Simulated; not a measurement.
# 1T-NiS2 monolayer in a perpendicular field, part 2 of 3

Wanted: the out-of-plane response of the 1T-NiS2 monolayer. A positive field points along +c.

Plane-wave DFT, PBE-D3(BJ), built-in PAW.

So far. Step 2 (Relaxing the slab): The lattice constant a goes from 3.350 to 3.316 Å.

## Step 3: Atoms held, field 0

A sawtooth potential applies the field, turning back in the middle of the vacuum. With the dipole correction the typed value is the field outside the slab. The induced dipole is small, so the SCF threshold is tight.

The cell differs from the one that the last finished run ended in (c 27.875 → 20.359 Å).

input.yaml

```yaml
crystal:
  lattice:
    - [3.3161944163, 0.0, 0.0]
    - [-1.6580972082, 2.8719086084, 0.0]
    - [0.0, 0.0, 20.3591468275]
  atoms:
    - { symbol: S, position: [0.6666666667, 0.3333333333, 0.4420617463] }
    - { symbol: Ni, position: [0.0, 0.0, 0.5] }
    - { symbol: S, position: [0.3333333333, 0.6666666667, 0.5579382537] }
kpoints:
  mp_grid: { grid: [18, 18, 1] }
  band_path:
    path: [[0, 0, 0], [0.5, 0, 0], [0.33333333, 0.33333333, 0], [0, 0, 0]]
    npoints: 16
hamiltonian:
  xc: pbe
  dispersion: d3bj
scf:
  occupations: { method: fermi_dirac, width: 0.05 }
  convergence: { dr2_threshold: 1.0e-10 }
efield:
  axis: 3
  dipole_correction: true
  ramp_position: 0.97
  ramp_width: 0.06
  amplitude: 0
output:
  dos: { projected: true, e_range: [-6, 5] }
  bader: true
  write_potential: true
  write_density: true
  volumetric_format: npy
  elf: true
```

On the command line:

```console
$ dft run input.yaml --threads 2 --pin off --max-ram 3072MiB --backend cpu --events-out ev --progress --plain --runs-dir out
```

Numbers of over 12 decimals in the logs are rounded to 6 here.

The log of the run:

```text
[...]
Crystal: 3 atoms, lattice volume = 193.897 Å³
Basis set: ecut = 420 eV, 3861 PW (Γ)
Bands: 19, of which v1, the nominal top of the filled ones, is band 15 counted from 1 (14 counted from 0)
Symmetry: 6 space group operations
k-points: 37 of 324 (time reversal used)
[...]
SCF iter   1: F=—  HF=-7645.273378 eV  |F-HF|=—  |Δ(HF+E_count)|=         —  Δρ=6.01e-3  dr2=6.00e-2  ethr=1.77e-3  p=0.000 e·Å  D=2.35e-14 V/Å  ΔV_dip=-0.00 eV  dr2_dipole=2.01e-8  V_vac-E_F(+/−)=5.60/5.60 eV  ⟨swp⟩=9.0  Hψ=4604  notcnv=0
efield: sawtooth ramp at fractional position 0.9700 (set: `efield.ramp_position`, or a place that a band, a saddle search or an elastic batch's reference lends), width 0.0600; the density the first Hamiltonian is built on has a dipole p = 0.000 e·Å; the dipole correction subtracts the counter field D = 2.35e-14 V/Å, which shifts the + side's vacuum level by -0.00 eV against the − side's; the planar-averaged density in the ramp window peaks in size at 1.3e-5 e/Å³
[...]
SCF iter   2: F=—  HF=-7645.363781 eV  |F-HF|=—  |Δ(HF+E_count)|=   9.04e-2  Δρ=2.49e-2  dr2=1.01e0  ethr=2.00e-4  p=-0.000 e·Å  D=-9.68e-5 V/Å  ΔV_dip=0.00 eV  dr2_dipole=1.43e-6  V_vac-E_F(+/−)=5.76/5.76 eV  ⟨swp⟩=3.2  Hψ=1793  notcnv=0  recentre
[...]
SCF iter  12: F=-7645.268527 eV  HF=-7645.268527 eV  |F-HF|=2.00e-11  |Δ(HF+E_count)|=  3.00e-11  Δρ=1.10e-7  dr2=1.76e-11  ethr=1.00e-12  p=-0.000 e·Å  D=-5.55e-8 V/Å  ΔV_dip=0.00 eV  dr2_dipole=4.76e-15  V_vac-E_F(+/−)=5.50/5.50 eV  ⟨swp⟩=4.2  Hψ=2040  notcnv=0
SCF 1 converged in 12 iterations: F = -7645.268527 eV  dr2 = 1.76e-11
[...]
NSCF: frozen V_eff on 49 k-points
efield: sawtooth ramp at fractional position 0.9700 (kept from the solve that this one continues, or follows in the run), width 0.0600; the density the first Hamiltonian is built on has a dipole p = -0.000 e·Å; the dipole correction subtracts the counter field D = -5.55e-8 V/Å, which shifts the + side's vacuum level by +0.00 eV against the − side's; the planar-averaged density in the ramp window peaks in size at 1.2e-5 e/Å³
[...]
SCF converged after 12 iterations
Free energy (F): -7645.268527 eV
[...]
Internal energy: -7645.268267 eV  (E = F + TS)
E sigma→0 (E₀):  -7645.268397 eV
Entropy (-TS):   -0.000260 eV (-0.087 meV/atom)
Fermi energy:    -1.799828 eV
Dipole field:    D = 0.000000 V/Å  (p = 0.000000 e·Å, saw-weighted, corrected)
Work function:   Φ+ = 5.4997 eV   Φ− = 5.4997 eV
Levels:          The Fermi level and band energies are counted from a zero that moves with the ramp; work functions are not
[...]
--- Band table (eV; the first three rows and the last of 37) ---
  k-point 0: bands = [... 11 lower, -3.4556, -2.8886, -2.0319, -2.0319, -0.1560, -0.1560, 3.1047, 3.2887]
  k-point 1: bands = [... 11 lower, -3.4975, -2.8266, -2.1757, -2.0688, -0.3332, -0.1845, 3.1677, 3.3499]
  k-point 2: bands = [... 11 lower, -3.6335, -2.6786, -2.4873, -2.1848, -0.7645, -0.2507, 3.3456, 3.5087]
  k-point 36: bands = [... 11 lower, -5.0818, -4.3327, -3.5083, -3.5083, -1.2233, -1.2233, 4.8875, 6.5889]
--- Bader charges: 3 sites ---
  site symbol  charge [e]  shift [e]
     0      S     -0.3276     0.0005
     1     Ni      0.6552     0.0009
     2      S     -0.3276     0.0005
  estimated error of the sums over rays = 3.5e-4 e
```

It took 59 s on 2 threads of Arm Neoverse N1, shared host; peak memory 0.47 GiB; 75 s of CPU time.

The column dr2 measures how far the density is from self-consistency, as an energy; F and HF (Harris–Foulkes) agree once it is small.

Numbers from this step:

```yaml
energy_at_zero_smearing: -7645.2684 eV
dipole_along_the_normal: 4.15e-8 e·Å
gap_along_the_path: 0.5264 eV
smallest_direct_gap_along_the_path: 0.9989 eV
ionisation_energy_upper_face: 5.732 eV
electron_affinity_upper_face: 5.205 eV
gap_the_smaller_of_path_and_mesh: 0.5264 eV
```

Running mean over a fixed 2.7 Å (it still follows the layers) of the planar mean; the ramp of the sawtooth is left out. Table of electron's electrostatic potential energy less the Fermi level by z:

```
z (Å)  electron's electrostatic potential energy less the Fermi level (eV)
  3.0                                                                 5.50
  3.5                                                                 5.50
  4.0                                                                 5.50
  4.5                                                                 5.50
  5.0                                                                 5.50
  5.5                                                                 5.49
  6.0                                                                 5.46
  6.5                                                                 5.34
  7.0                                                                 4.74
  7.5                                                                 2.91
  8.0                                                                0.472
  8.5                                                                -2.21
  9.0                                                                -5.26
  9.5                                                                -7.78
 10.0                                                                -8.94
 10.5                                                                -8.78
 11.0                                                                -7.18
 11.5                                                                -4.40
 12.0                                                                -1.41
 12.5                                                                 1.18
 13.0                                                                 3.54
 13.5                                                                 5.01
 14.0                                                                 5.40
 14.5                                                                 5.48
 15.0                                                                 5.49
 15.5                                                                 5.50
 16.0                                                                 5.50
 16.5                                                                 5.50
 17.0                                                                 5.50
 17.5                                                                 5.50
```

The density of states has structure finer than the step of the table below, so its rows give means over 0.25 eV, whole bins alone (the curve runs from -6 to 2.27 eV). Peaks (eV: height): -5.150: 5.83, -4.810: 6.98, -4.290: 7.61, -3.900: 7.44, -2.330: 17.8, -1.970: 6.76, 1.060: 9.42.

Density of states against energy, zero at the Fermi level of the run, which the smearing sets inside the gap; means over each step:

energy (eV), density of states (states/eV a cell) and a bar:
```
    -5.75        1.3 ######
    -5.50        1.8 ########
    -5.25        4.1 ####################
    -5.00        3.8 ##################
    -4.75        2.5 ############
    -4.50        3.4 ################
    -4.25        3.7 ##################
    -4.00        4.0 ###################
    -3.75        2.5 ############
    -3.50        2.9 ##############
    -3.25        2.2 ###########
    -3.00        3.2 ###############
    -2.75        1.7 ########
    -2.50        4.0 ###################
    -2.25        6.2 ##############################
    -2.00        4.5 ######################
    -1.75        3.8 ##################
    -1.50        3.3 ################
    -1.25        2.5 ############
    -1.00        2.5 ############
    -0.75        2.2 ###########
    -0.50        1.1 #####
    -0.25        0.4 ##
     0.00        0.0 
     0.25        0.4 ##
     0.50        3.8 ##################
     0.75        2.4 ############
     1.00        4.8 #######################
     1.25        2.8 ##############
     1.50        1.6 ########
     1.75        0.0 
     2.00        0.0
```

Projected DOS per atom over height of the atomic layer and energy from the Fermi level. Layers: S Ni S from below.

Values in states/eV, 22 rows by 3 columns, each cell a mean:
```
0.00 0.00 0.00
0.09 0.07 0.09
0.94 0.72 0.94
1.34 1.21 1.34
1.09 1.09 1.09
0.16 0.17 0.16
0.10 0.01 0.10
0.71 0.14 0.71
0.90 0.52 0.90
0.72 1.15 0.72
0.77 2.09 0.77
0.85 2.46 0.85
0.54 4.57 0.54
0.37 1.24 0.37
0.48 1.67 0.48
0.62 1.56 0.62
0.95 1.81 0.95
0.74 2.15 0.74
0.69 1.29 0.69
1.46 1.20 1.46
0.86 0.77 0.86
0.48 0.37 0.48
```
Columns: height of the atomic layer (Å) from 9 to 11.4; rows upwards: energy from the Fermi level (eV) from -5.96 to 2.23.

The electronic bands at the labelled points (eV, zero at the Fermi level of the run, which the smearing sets inside the gap):

```
  point  band 12  band 13  band 14  band 15  band 16  band 17  band 18  band 19
      Γ    -1.66    -1.09    -0.23    -0.23     1.64     1.64     4.90     5.09
halfway    -2.28    -1.44    -1.02    -0.84     0.35     1.43     5.74     6.05
      M    -2.42    -2.41    -2.16    -2.11     1.07     1.43     5.05     6.68
halfway    -2.71    -2.43    -1.89    -1.68     0.69     0.98     6.12     7.83
      K    -3.28    -2.53    -1.71    -1.71     0.58     0.58     6.69     8.39
halfway    -2.32    -1.58    -1.52    -0.68     0.60     0.86     6.20     6.31
      Γ    -1.66    -1.09    -0.23    -0.23     1.64     1.64     4.90     5.09
```

Electrostatic potential energy in the ca plane at fractional y = 0.000, with atoms of Ni within 0.2 Å of it. With pseudopotentials it is smooth inside the atoms' cores, unlike the true potential.

Ten even steps from '0' (-32 eV) to '9' (4 eV), each cell a mean:
```
99999999999999999999971000589999999999999999
99999999999999999999985113789999999999999999
99999999999999999998887767888999999999999999
99999999999999999998778888777899999999999999
99999999999999999998778888767899999999999999
99999999999999999998778888778999999999999999
99999999999999999999886436789999999999999999
99999999999999999999972000689999999999999999
99999999999999999999960000489999999999999999
```
Columns run along c (16.0 Å, from fractional 0.08 to 0.86 of the cell; values clipped at the 3rd and 97th percentile), rows up along a (3.3 Å). Atoms in or near the plane, at fractional coordinates: Ni at (0.50, 0.00).

Valence density in the ca plane at fractional y = 0.000, with atoms of Ni within 0.2 Å of it. It is the smooth field of the valence electrons, not physical close to the nuclei.

Ten steps, logarithmic in the rise over the least value, from '0' (0 e/Å³) to '9' (43 e/Å³), each cell a mean:
```
00000000000000000000014885200000000000000000
00000000000000000000012442100000000000000000
00000000000000000000111111110000000000000000
00000000000000000001111111111000000000000000
00000000000000000001111101111000000000000000
00000000000000000000111111111000000000000000
00000000000000000000011221110000000000000000
00000000000000000000013674100000000000000000
00000000000000000000015996200000000000000000
```
Columns run along c (16.0 Å, from fractional 0.08 to 0.86 of the cell), rows up along a (3.3 Å). Atoms in or near the plane, at fractional coordinates: Ni at (0.50, 0.00).

ELF in the ca plane at fractional y = 0.000, with atoms of Ni within 0.2 Å of it. It is the smooth field of the valence electrons, not physical close to the nuclei.

Ten even steps from '0' (0.00) to '9' (0.75), each cell a mean:
```
00000000000000000001223664221000000000000000
00000000000000000013432332343210000000000000
00000000000000001357875224787642000000000000
00000000000000013689997326899974100000000000
00000000000000013699997326999974200000000000
00000000000000002478986325899753100000000000
00000000000000000135653222465421000000000000
00000000000000000001222453222100000000000000
00000000000000000000124785211000000000000000
```
Columns run along c (16.0 Å, from fractional 0.08 to 0.86 of the cell), rows up along a (3.3 Å). Atoms in or near the plane, at fractional coordinates: Ni at (0.50, 0.00).

The gap is 0.53 eV, with the valence edge 5.73 eV and the conduction edge 5.21 eV under the upper vacuum level.

## Step 4: Single point, field 0.03 V/Å

input.yaml, as its differences from that of step 3:

```diff
@@ -25,6 +25,4 @@
   ramp_width: 0.06
-  amplitude: 0
+  amplitude: 0.03
 output:
-  dos: { projected: true, e_range: [-6, 5] }
-  bader: true
   write_potential: true
@@ -32,2 +30 @@
   volumetric_format: npy
-  elf: true
```

The log of the run:

```text
[...]
Crystal: 3 atoms, lattice volume = 193.897 Å³
Basis set: ecut = 420 eV, 3861 PW (Γ)
Bands: 19, of which v1, the nominal top of the filled ones, is band 15 counted from 1 (14 counted from 0)
Symmetry: 6 space group operations
k-points: 37 of 324 (time reversal used)
[...]
--- Band table (eV; the first three rows and the last of 37) ---
  k-point 0: bands = [... 11 lower, -3.4557, -2.8886, -2.0319, -2.0319, -0.1560, -0.1560, 3.0809, 3.3090]
  k-point 1: bands = [... 11 lower, -3.4975, -2.8267, -2.1758, -2.0689, -0.3332, -0.1846, 3.1432, 3.3712]
  k-point 2: bands = [... 11 lower, -3.6335, -2.6787, -2.4873, -2.1848, -0.7645, -0.2508, 3.3184, 3.5328]
  k-point 36: bands = [... 11 lower, -5.0819, -4.3327, -3.5090, -3.5077, -1.2235, -1.2231, 4.8874, 6.5809]
[key lines of the parts left out:]
SCF converged after 13 iterations
Free energy (F): -7645.268634 eV
Fermi energy:    -1.799872 eV
Dipole field:    D = 0.006623 V/Å  (p = 0.007097 e·Å, saw-weighted, corrected)
```

It took 36 s on 2 threads; peak memory 0.45 GiB; 46 s of CPU time.

The dipole is 0.00710 e·Å, and the gap 0.526 eV.

## Step 5: Single point, field -0.03 V/Å

input.yaml, as its differences from that of step 4:

```diff
@@ -25,3 +25,3 @@
   ramp_width: 0.06
-  amplitude: 0.03
+  amplitude: -0.03
 output:
```

The log of the run:

```text
[...]
Crystal: 3 atoms, lattice volume = 193.897 Å³
Basis set: ecut = 420 eV, 3861 PW (Γ)
Bands: 19, of which v1, the nominal top of the filled ones, is band 15 counted from 1 (14 counted from 0)
Symmetry: 6 space group operations
k-points: 37 of 324 (time reversal used)
[...]
--- Band table (eV; the first three rows and the last of 37) ---
  k-point 0: bands = [... 11 lower, -3.4557, -2.8886, -2.0319, -2.0319, -0.1560, -0.1560, 3.0809, 3.3090]
  k-point 1: bands = [... 11 lower, -3.4975, -2.8267, -2.1758, -2.0689, -0.3332, -0.1846, 3.1431, 3.3712]
  k-point 2: bands = [... 11 lower, -3.6335, -2.6787, -2.4873, -2.1848, -0.7645, -0.2508, 3.3184, 3.5328]
  k-point 36: bands = [... 11 lower, -5.0819, -4.3327, -3.5090, -3.5077, -1.2235, -1.2231, 4.8874, 6.5809]
[key lines of the parts left out:]
SCF converged after 14 iterations
Free energy (F): -7645.268634 eV
Fermi energy:    -1.799871 eV
Dipole field:    D = -0.006628 V/Å  (p = -0.007103 e·Å, saw-weighted, corrected)
```

The job ended after 37 s (2 threads; peak memory 0.45 GiB; 46 s of CPU time).

The dipole is -0.00710 e·Å, and the gap 0.526 eV.

## Step 6: Single point, field 0.15 V/Å

input.yaml, as its differences from that of step 5:

```diff
@@ -25,3 +25,3 @@
   ramp_width: 0.06
-  amplitude: -0.03
+  amplitude: 0.15
 output:
```

The log of the run:

```text
[...]
Crystal: 3 atoms, lattice volume = 193.897 Å³
Basis set: ecut = 420 eV, 3861 PW (Γ)
Bands: 19, of which v1, the nominal top of the filled ones, is band 15 counted from 1 (14 counted from 0)
Symmetry: 6 space group operations
k-points: 37 of 324 (time reversal used)
[...]
--- Band table (eV; the first three rows and the last of 37) ---
  k-point 0: bands = [... 11 lower, -3.4571, -2.8894, -2.0330, -2.0330, -0.1571, -0.1571, 2.8017, 3.5066]
  k-point 1: bands = [... 11 lower, -3.4989, -2.8276, -2.1768, -2.0699, -0.3342, -0.1856, 2.8601, 3.5770]
  k-point 2: bands = [... 11 lower, -3.6347, -2.6800, -2.4881, -2.1859, -0.7655, -0.2518, 3.0281, 3.7516]
  k-point 36: bands = [... 11 lower, -5.0829, -4.3338, -3.5127, -3.5061, -1.2253, -1.2234, 4.8852, 6.5446]
[key lines of the parts left out:]
SCF converged after 15 iterations
Free energy (F): -7645.271189 eV
Fermi energy:    -1.800938 eV
Dipole field:    D = 0.033127 V/Å  (p = 0.035497 e·Å, saw-weighted, corrected)
```

It took 38 s on 2 threads; peak memory 0.44 GiB.

The dipole is 0.0355 e·Å, and the gap 0.526 eV.

## Step 7: Atoms held, field 0.25 V/Å

input.yaml, as its differences from that of step 6:

```diff
@@ -25,3 +25,3 @@
   ramp_width: 0.06
-  amplitude: 0.15
+  amplitude: 0.25
 output:
```

The log of the run:

```text
[...]
Crystal: 3 atoms, lattice volume = 193.897 Å³
Basis set: ecut = 420 eV, 3861 PW (Γ)
Bands: 19, of which v1, the nominal top of the filled ones, is band 15 counted from 1 (14 counted from 0)
Symmetry: 6 space group operations
k-points: 37 of 324 (time reversal used)
[...]
--- Band table (eV; the first three rows and the last of 37) ---
  k-point 0: bands = [... 11 lower, -3.4598, -2.8910, -2.0350, -2.0350, -0.1590, -0.1590, 2.4898, 3.3681]
  k-point 1: bands = [... 11 lower, -3.5014, -2.8294, -2.1788, -2.0719, -0.3362, -0.1875, 2.5468, 3.4297]
  k-point 2: bands = [... 11 lower, -3.6370, -2.6825, -2.4895, -2.1879, -0.7675, -0.2537, 2.7138, 3.6014]
  k-point 36: bands = [... 11 lower, -5.0848, -4.3357, -3.5168, -3.5059, -1.2279, -1.2247, 4.8810, 6.5089]
[key lines of the parts left out:]
SCF converged after 15 iterations
Free energy (F): -7645.275922 eV
Fermi energy:    -1.802916 eV
Dipole field:    D = 0.055223 V/Å  (p = 0.059173 e·Å, saw-weighted, corrected)
```

Wall time 36 s (2 threads); peak memory 0.44 GiB.

The dipole is 0.0592 e·Å, and the gap 0.526 eV.

## Step 8: Atoms held, field -0.25 V/Å

input.yaml, as its differences from that of step 7:

```diff
@@ -25,4 +25,6 @@
   ramp_width: 0.06
-  amplitude: 0.25
+  amplitude: -0.25
 output:
+  dos: { projected: true, e_range: [-6, 5] }
+  bader: true
   write_potential: true
@@ -30 +32,2 @@
   volumetric_format: npy
+  elf: true
```

The log of the run:

```text
[...]
Crystal: 3 atoms, lattice volume = 193.897 Å³
Basis set: ecut = 420 eV, 3861 PW (Γ)
Bands: 19, of which v1, the nominal top of the filled ones, is band 15 counted from 1 (14 counted from 0)
Symmetry: 6 space group operations
k-points: 37 of 324 (time reversal used)
[...]
k-point 2: bands = [... 11 lower, -3.6370, -2.6825, -2.4895, -2.1879, -0.7675, -0.2537, 2.7138, 3.6014]
  k-point 36: bands = [... 11 lower, -5.0848, -4.3357, -3.5168, -3.5059, -1.2279, -1.2247, 4.8810, 6.5089]
--- Bader charges: 3 sites ---
  site symbol  charge [e]  shift [e]
     0      S     -0.3136     0.0005
     1     Ni      0.6551     0.0009
     2      S     -0.3415     0.0005
  estimated error of the sums over rays = 3.4e-4 e
[key lines of the parts left out:]
SCF converged after 15 iterations
Free energy (F): -7645.275922 eV
Fermi energy:    -1.802915 eV
Dipole field:    D = -0.055224 V/Å  (p = -0.059175 e·Å, saw-weighted, corrected)
```

Elapsed: 55 s, on 2 threads; peak memory 0.45 GiB.

The dipole is -0.0592 e·Å, and the gap 0.526 eV.

[end of part 2 of 3]

[Logs are printed without paths, hosts, clocks, repeated set-up lines and the standing remarks that a program may print on its own settings, such as how far it seeks lower states.]

[Hosts, paths, dates, database ids (printed as entryN), source tags and the programs' standing remarks are cut or masked in the printed files.]

[Maps of the electrostatic potential energy from the program leave out the sawtooth potential of an applied field or a dipole correction, so their vacuum need not be flat; planar profiles and work functions include it.]

[The density of states shown here was stored with 400 of the rows of the run's finer table, so its peaks can read low, often by over a quarter, or be missed, and its means over a window can be off by a tenth or more.]
